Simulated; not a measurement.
# Simulated STM of Pt(111)-(2x1)-Pb surface alloy

What would an STM show on Pt(111)-(2x1)-Pb surface alloy at several biases?

Method: plane-wave DFT, PBE-D3(BJ), built-in PAW, in the first sound run; inputs show where later runs differ.

Report form: the programs' logs are mostly left out.

**1. The starting structure**

The cell holds 8 atoms: 7 Pt and 1 Pb. Its edges and angles: a = 5.544 Å, b = 2.772 Å, c = 24.250 Å, α = 90.0°, β = 90.0°, γ = 60.0°. Vacuum lies along c.

**2. Relaxing the slab**

The structure is relaxed first, because levels and dipoles at a surface follow the positions of the outer atoms.

The input, input.yaml:

```yaml
crystal:
  lattice:
    - [5.5437171645, 0.0, 0.0]
    - [1.3859292911, 2.4004999479, 0.0]
    - [0.0, 0.0, 24.2496391657]
  atoms:
    - { symbol: Pt, position: [0.0, 0.0, 0.3505206796] }
    - { symbol: Pt, position: [0.5, 0.0, 0.3505206796] }
    - { symbol: Pt, position: [0.16666667, 0.33333333, 0.4438504417] }
    - { symbol: Pt, position: [0.66666667, 0.33333333, 0.4438504417] }
    - { symbol: Pt, position: [0.33333333, 0.66666667, 0.5371802039] }
    - { symbol: Pt, position: [0.83333333, 0.66666667, 0.5371802039] }
    - { symbol: Pt, position: [0.0, 0.0, 0.630509966] }
    - { symbol: Pb, position: [0.5, 0.0, 0.6494793204] }
kpoints:
  mp_grid: { grid: [6, 11, 1] }
hamiltonian:
  xc: pbe
  dispersion: d3bj
scf:
  occupations: { method: fermi_dirac, width: 0.1 }
  convergence: { dr2_threshold: 1.0e-08 }
efield:
  axis: 3
  dipole_correction: true
  ramp_position: 0.97
  ramp_width: 0.06
relax:
  f_tol: 0.015
  max_steps: 90
  constraints: [{ sites: [0, 1, 2, 3] }]
output:
  write_potential: true
  write_density: true
  volumetric_format: npy
```

Launch:

```console
$ dft run input.yaml --threads 4 --pin off --max-ram 6144MiB --backend cpu --events-out ev --progress --plain --runs-dir out
```

The job ended after 2.7 min (4 threads of Arm Neoverse V1, shared host; peak memory 1.3 GiB).

Relaxation path:

```csv
step,energy less that of the first step (eV),largest force component (eV/Å)
1,0.0000,0.3706
2,-0.0756,0.2567
3,-0.0971,0.1079
4,-0.0995,0.0343
5,-0.1007,0.0153
6,-0.1009,0.0066
```

The atoms that moved most (Å):

```csv
atom,dx,dy,dz,length
Pb8,-0.137,0.083,0.335,0.371
Pt7,-0.142,0.088,-0.069,0.180
Pt5,0.014,-0.008,0.102,0.103
Pt6,-0.020,0.014,-0.031,0.039
```

This step gave:

```
energy at zero smearing        : -99570.1015 eV
work function, upper face      : 3.678 eV
work function, lower face      : 5.689 eV
dipole along the normal        : 0.1479 e·Å
step between the vacuum levels : -2.011 eV
```

The relaxation took 6 steps and lowered the energy by 0.10 eV; the largest force on the free atoms ends at 0.0066 eV/Å.

The work function of the upper face is 3.68 eV.

**3. Band densities for the images**

This step: plane-wave DFT, PBE-D3(BJ), built-in PAW; Tersoff-Hamann images.

In the Tersoff-Hamann model the current follows the density of the states between the Fermi level and the bias, at the tip's place. That density is a faint tail, so the mesh is dense, empty bands are added and converged tightly, and narrow windows give the spectrum.

The input, input.yaml:

```yaml
crystal:
  lattice:
    - [5.5437171645, 0.0, 0.0]
    - [1.3859292911, 2.4004999479, 0.0]
    - [0.0, 0.0, 24.2496391657]
  atoms:
    - { symbol: Pt, position: [0.0, 0.0, 0.3505206796] }
    - { symbol: Pt, position: [0.5, 0.0, 0.3505206796] }
    - { symbol: Pt, position: [0.16666667, 0.33333333, 0.4438504417] }
    - { symbol: Pt, position: [0.66666667, 0.33333333, 0.4438504417] }
    - { symbol: Pt, position: [0.3367695282, 0.6631429365, 0.5413797471] }
    - { symbol: Pt, position: [0.828273586, 0.6725224286, 0.5359133026] }
    - { symbol: Pt, position: [-0.0346714634, 0.0364840366, 0.6276765044] }
    - { symbol: Pb, position: [0.4666997402, 0.0344612043, 0.6632928429] }
kpoints:
  mp_grid: { grid: [12, 24, 1] }
hamiltonian:
  xc: pbe
  dispersion: d3bj
scf:
  occupations: { method: fermi_dirac, width: 0.05 }
  convergence: { dr2_threshold: 1.0e-09 }
  n_extra_bands: 18
efield:
  axis: 3
  dipole_correction: true
  ramp_position: 0.97
  ramp_width: 0.06
output:
  band_densities:
    - { e_range: [-0.05, 0] }
    - { e_range: [-0.4, 0] }
    - { e_range: [-1.2, 0] }
    - { e_range: [0, 0.05] }
    - { e_range: [0, 0.4] }
    - { e_range: [0, 1.2] }
    - { e_range: [-2.0, -1.8] }
    - { e_range: [-1.8, -1.6] }
    - { e_range: [-1.6, -1.4] }
    - { e_range: [-1.4, -1.2] }
    - { e_range: [-1.2, -1.0] }
    - { e_range: [-1.0, -0.8] }
    - { e_range: [-0.8, -0.6] }
    - { e_range: [-0.6, -0.4] }
    - { e_range: [-0.4, -0.2] }
    - { e_range: [-0.2, 0.0] }
    - { e_range: [0.0, 0.2] }
    - { e_range: [0.2, 0.4] }
    - { e_range: [0.4, 0.6] }
    - { e_range: [0.6, 0.8] }
    - { e_range: [0.8, 1.0] }
    - { e_range: [1.0, 1.2] }
    - { e_range: [1.2, 1.4] }
    - { e_range: [1.4, 1.6] }
    - { e_range: [1.6, 1.8] }
    - { e_range: [1.8, 2.0] }
  band_residual_tolerance: 0.0001
  dos: { projected: true, e_range: [-5, 4] }
  write_potential: true
  write_density: true
  volumetric_format: npy
```

Run time: 3.4 min. Hardware: 4 threads; peak memory 3.9 GiB; 13 min of CPU time.

This step gave:

```yaml
energy_at_zero_smearing: -99570.0909 eV
work_function_upper_face: 3.653 eV
work_function_lower_face: 5.686 eV
dipole_along_the_normal: 0.1496 e·Å
decay_constant_at_minus_0p05_v: 1.092 Å⁻¹
decay_constant_at_minus_0p4_v: 1.116 Å⁻¹
decay_constant_at_minus_1p2_v: 1.156 Å⁻¹
decay_constant_at_plus_0p05_v: 1.068 Å⁻¹
decay_constant_at_plus_0p4_v: 1.043 Å⁻¹
decay_constant_at_plus_1p2_v: 0.9737 Å⁻¹
step_between_the_vacuum_levels: -2.034 eV
```

Tip height over the top atom over a1 and a2. Constant current at the density 1.530e-05 e/Å^3, sample bias +0.05 V.

Ten even steps from '0' (1.86 Å) to '9' (3.35 Å):
```
11246789999998764211
11246789999998765311
11246789999998765311
01246789999998765310
01246789999998765310
01246789999998765310
01246789999998765310
00256789999998765310
00256789999998765310
00256789999998765310
00256789999998764310
00256789999998764310
00256789999998764210
00256889999998764210
01256889999998764211
01256889999998764211
11256789999998764211
11256789999998764211
11246789999998764211
11246789999998764211
```
Columns: a1 from 0 to 0.95; rows upwards: a2 from 0 to 0.95.

Tip height over the top atom over a1 and a2. Constant current at the density 1.838e-04 e/Å^3, sample bias +0.4 V.

Values in Å, 12 rows by 16 columns, each cell a mean:
```
2.40 2.50 2.67 2.86 3.05 3.17 3.25 3.29 3.29 3.25 3.16 3.04 2.83 2.63 2.46 2.38
2.39 2.50 2.67 2.86 3.05 3.17 3.25 3.29 3.29 3.25 3.16 3.04 2.84 2.63 2.45 2.36
2.37 2.49 2.67 2.86 3.05 3.16 3.24 3.28 3.28 3.24 3.16 3.04 2.84 2.63 2.44 2.34
2.35 2.48 2.67 2.86 3.05 3.16 3.23 3.27 3.27 3.23 3.15 3.04 2.84 2.63 2.44 2.32
2.33 2.47 2.67 2.87 3.05 3.16 3.23 3.27 3.27 3.22 3.14 3.03 2.84 2.63 2.44 2.31
2.32 2.46 2.67 2.87 3.06 3.17 3.24 3.27 3.26 3.22 3.14 3.02 2.83 2.63 2.44 2.31
2.32 2.46 2.67 2.88 3.06 3.17 3.24 3.27 3.26 3.21 3.13 3.01 2.82 2.62 2.44 2.32
2.34 2.46 2.67 2.88 3.07 3.18 3.25 3.28 3.27 3.22 3.13 3.00 2.81 2.62 2.45 2.34
2.36 2.47 2.67 2.88 3.07 3.19 3.26 3.29 3.28 3.22 3.13 3.00 2.80 2.62 2.46 2.36
2.38 2.48 2.67 2.88 3.07 3.19 3.26 3.30 3.28 3.23 3.14 3.01 2.81 2.62 2.47 2.38
2.39 2.49 2.67 2.87 3.07 3.19 3.26 3.30 3.29 3.24 3.15 3.02 2.81 2.62 2.47 2.39
2.40 2.50 2.67 2.87 3.06 3.18 3.26 3.30 3.29 3.25 3.16 3.03 2.82 2.62 2.47 2.39
```
Columns: a1 from 0 to 0.95; rows upwards: a2 from 0 to 0.95.

Tip height over the top atom over a1 and a2. Constant current at the density 3.312e-05 e/Å^3, sample bias +1.2 V.

Ten even steps from '0' (4.18 Å) to '9' (4.68 Å):
```
01245789999987653100
01245789999987653100
01245789999987653100
01245789999987653100
01245789999987653100
01245789999987653100
01245789999987653100
01245789999987653100
01245789999987653100
01245789999987653100
01245789999987653100
01245789999987653100
01245789999987653100
01245789999987653100
01245789999987643100
01245789999987653100
01245789999987653100
01245789999987653100
01245789999987653100
01245789999987653100
```
Columns: a1 from 0 to 0.95; rows upwards: a2 from 0 to 0.95.

Tip height over the top atom over a1 and a2. Constant current at the density 1.023e-04 e/Å^3, sample bias -0.4 V.

Ten even steps from '_' (2.26 Å) to '@' (3.32 Å):
```
..::--==**##%%@@@@@@@@@@%%%%**++--......
..::--==**##%%@@@@@@@@@@%%%%**++--..____
..::--==**##%%@@@@@@@@@@%%%%**++--..____
..::--==++##%%%%@@@@@@@@%%%%**++--..____
..::--==**##%%%%@@@@@@@@%%%%**++--..____
__::--==**##%%%%@@@@@@@@%%##**++--..____
__..--==**##%%%%@@@@@@@@%%##**++--..____
__..--++**##%%%%@@@@@@%%%%##**++--..____
__..--++**##%%%%@@@@@@%%%%##**++--..____
__..--++**##%%%%@@@@@@%%%%##**++--..____
__..--++**##%%@@@@@@@@%%%%##**==--..____
__..--++**##%%@@@@@@@@%%%%##**==--..____
__..--++**##%%@@@@@@@@%%%%##**==--..____
__..--++**##%%@@@@@@@@%%%%##**==--..____
....--++**##%%@@@@@@@@@@%%##**==--....__
..::--++**##%%@@@@@@@@@@%%##**==--....__
..::--++**##%%@@@@@@@@@@%%##**==--......
..::--++**##%%@@@@@@@@@@%%##**==--......
..::--==**##%%@@@@@@@@@@%%##**==--......
..::--==**##%%@@@@@@@@@@%%##**++--......
```
Columns: a1 from 0 to 0.95; rows upwards: a2 from 0 to 0.95.

Density over a1 and a2. Constant height 4.5 Å over the top atom, sample bias -0.4 V.

Values in units of 1e-6 e/Å³, 12 rows by 16 columns, each cell a mean:
```
1.6 2.0 2.6 3.4 4.4 5.2 5.8 6.1 6.0 5.4 4.7 3.8 2.8 2.1 1.7 1.5
1.6 2.0 2.6 3.4 4.3 5.1 5.7 6.0 5.9 5.4 4.7 3.8 2.8 2.1 1.7 1.5
1.6 2.0 2.6 3.4 4.3 5.1 5.6 5.9 5.8 5.4 4.7 3.8 2.8 2.1 1.7 1.5
1.6 2.0 2.6 3.4 4.3 5.0 5.6 5.9 5.8 5.3 4.6 3.8 2.8 2.1 1.7 1.5
1.6 2.0 2.7 3.4 4.3 5.1 5.6 5.8 5.7 5.2 4.6 3.7 2.8 2.1 1.7 1.5
1.6 2.0 2.7 3.4 4.4 5.1 5.6 5.8 5.7 5.2 4.5 3.7 2.8 2.1 1.7 1.5
1.6 2.0 2.7 3.5 4.4 5.2 5.7 5.9 5.7 5.2 4.5 3.7 2.8 2.1 1.7 1.5
1.6 2.0 2.7 3.5 4.5 5.2 5.7 5.9 5.7 5.2 4.5 3.6 2.7 2.1 1.7 1.5
1.6 2.0 2.7 3.5 4.5 5.3 5.8 6.0 5.8 5.2 4.5 3.6 2.7 2.1 1.7 1.5
1.6 2.0 2.7 3.5 4.5 5.3 5.9 6.1 5.9 5.3 4.5 3.7 2.7 2.1 1.7 1.5
1.6 2.0 2.6 3.4 4.5 5.3 5.9 6.1 5.9 5.4 4.6 3.7 2.7 2.1 1.7 1.5
1.6 2.0 2.6 3.4 4.4 5.2 5.8 6.1 6.0 5.4 4.6 3.7 2.8 2.1 1.7 1.5
```
Columns: a1 from 0 to 0.95; rows upwards: a2 from 0 to 0.95.

Table of local density of states 4 A over the top atom by energy, zero at the Fermi level; values in e/(Å³ eV):

```
energy (eV)  mean over the cell  over Pb (atom 8)  over Pt (atom 7)
      -1.90              1.1e-5            1.5e-5            7.7e-6
      -1.70              1.4e-5            1.8e-5            1.1e-5
      -1.50              1.2e-5            1.2e-5            1.2e-5
      -1.30              1.1e-5            1.3e-5            8.7e-6
      -1.10              1.2e-5            1.6e-5            8.5e-6
      -0.90              1.7e-5            2.4e-5            1.2e-5
      -0.70              2.5e-5            4.5e-5            8.1e-6
      -0.50              2.5e-5            4.2e-5            1.1e-5
      -0.30              3.1e-5            5.6e-5            1.2e-5
      -0.10              2.5e-5            4.4e-5            9.2e-6
      -0.03              3.9e-5            7.0e-5            1.3e-5
       0.03              3.7e-5            6.9e-5            9.9e-6
       0.10              4.7e-5            8.1e-5            1.8e-5
       0.30              7.1e-5            1.2e-4            3.1e-5
       0.50              6.8e-5            1.0e-4            3.8e-5
       0.70              6.2e-5            9.2e-5            3.6e-5
       0.90              1.1e-4            1.8e-4            6.1e-5
       1.10              8.0e-5            1.2e-4            4.8e-5
       1.30              2.5e-4            3.7e-4            1.5e-4
       1.50              3.3e-4            4.4e-4            2.3e-4
       1.70              4.7e-4            5.9e-4            3.7e-4
       1.90              4.0e-4            4.8e-4            3.1e-4
```

States from 0 to 1.2 eV. Table of planar mean of the window's density by height over the top atom:

| height over the top atom (Å) | planar mean of the window's density (e/Å³) |
| --- | --- |
| 1.50 | 0.00901 |
| 1.75 | 0.00601 |
| 2.00 | 0.00389 |
| 2.25 | 0.00247 |
| 2.50 | 0.00156 |
| 2.75 | 9.7e-4 |
| 3.00 | 6.1e-4 |
| 3.25 | 3.8e-4 |
| 3.50 | 2.3e-4 |
| 3.75 | 1.4e-4 |
| 4.00 | 8.8e-5 |
| 4.25 | 5.4e-5 |
| 4.50 | 3.3e-5 |
| 4.75 | 2.0e-5 |
| 5.00 | 1.2e-5 |
| 5.25 | 7.6e-6 |
| 5.50 | 4.7e-6 |
| 5.75 | 2.9e-6 |
| 6.00 | 1.8e-6 |
| 6.25 | 1.1e-6 |
| 6.50 | 6.8e-7 |
| 6.75 | 4.2e-7 |

Projected DOS per atom over height of the atomic layer and energy from the Fermi level. Layers: Pt2 Pt2 Pt2 Pt Pb from below.

Values in states/eV, 22 rows by 5 columns, each cell a mean:
```
0.16 0.16 0.18 0.20 0.43
0.15 0.20 0.18 0.15 0.45
0.21 0.23 0.22 0.18 0.57
0.22 0.26 0.23 0.22 0.63
0.22 0.21 0.21 0.21 0.70
0.26 0.23 0.22 0.21 0.48
0.30 0.28 0.29 0.26 0.67
0.30 0.24 0.29 0.27 0.53
0.60 0.46 0.62 0.64 0.65
1.56 1.83 1.31 0.70 0.41
2.00 1.78 1.44 0.76 0.37
1.71 1.45 1.35 1.01 0.45
1.59 1.14 1.23 1.46 0.33
1.81 1.21 1.65 2.04 0.34
1.61 0.90 1.59 1.98 0.32
1.66 1.08 1.30 2.04 0.31
2.17 1.45 1.31 1.79 0.49
2.18 1.50 1.51 1.86 0.43
1.77 1.87 1.78 2.19 0.55
1.20 1.58 1.65 1.96 0.54
1.03 1.27 1.50 1.77 0.51
1.14 1.18 1.51 1.77 0.35
```
Columns: height of the atomic layer (Å) from 8.5 to 16.1 (not evenly spaced); rows upwards: energy from the Fermi level (eV) from -4.97 to 3.92.

Band density in the ca plane at fractional y = 0.000, with atoms of Pt and Pb within 0.2 Å of it.

Ten steps, logarithmic in the rise over the least value, from '0' (0.00 × 1e-2 Å⁻³) to '9' (3.23 × 1e-2 Å⁻³), each cell a mean:
```
79999621221111222136887643100000000000000000
68987424554223444326756642100000000000000000
45654235666335766523434432100000000000000000
22332136787436776521112221100000000000000000
35654236776425665421111111110000000000000000
58987324554213444211111122221000000000000000
68998512221111222111111222332100000000000000
78998510110001111111112332332100000000000000
68998412332111233211111232332100000000000000
46776324555323455421111123322100000000000000
23343135676424675421111122221000000000000000
33443135666423675421111211111000000000000000
56786324544312455422334322110000000000000000
78998512322101233225656642100000000000000000
89999620110001111126777643100000000000000000
```
Columns run along c (16.0 Å, from fractional 0.32 to 0.98 of the cell), rows up along a (5.5 Å). Atoms in or near the plane, at fractional coordinates: Pt at (0.35, 0.00), Pt at (0.35, 0.50), Pt at (0.63, 0.97), Pb at (0.66, 0.47).

Band density in the ca plane at fractional y = 0.000, with atoms of Pt and Pb within 0.2 Å of it.

Ten steps, logarithmic in the rise over the least value, from '0' (0.00 Å⁻³) to '9' (0.42 Å⁻³), each cell a mean:
```
89999621211001121126776542100000000000000000
67777413443112443225655532100000000000000000
34454224565324665312334321000000000000000000
22222135676324676421112211000000000000000000
34444224665314565321111111110000000000000000
67776413443112343211111122211000000000000000
79888621211001111111111212221000000000000000
79999620110000111101111112221000000000000000
68888512322101232211111222221000000000000000
45665224555312454321111222221000000000000000
22332135676413566421111112110000000000000000
23332125666413566421111111100000000000000000
46665314554312454322223321000000000000000000
78888622322101232214645532100000000000000000
89999730110000111025767642100000000000000000
```
Columns run along c (16.0 Å, from fractional 0.32 to 0.98 of the cell), rows up along a (5.5 Å). Atoms in or near the plane, at fractional coordinates: Pt at (0.35, 0.00), Pt at (0.35, 0.50), Pt at (0.63, 0.97), Pb at (0.66, 0.47).

(Part 1 of 2 ends here.)

[Logs are printed without paths, hosts, clocks, repeated set-up lines and the standing remarks that a program may print on its own settings, such as how far it seeks lower states.]

[Hosts, paths, dates, database ids (printed as entryN), source tags and the programs' standing remarks are cut or masked in the printed files.]
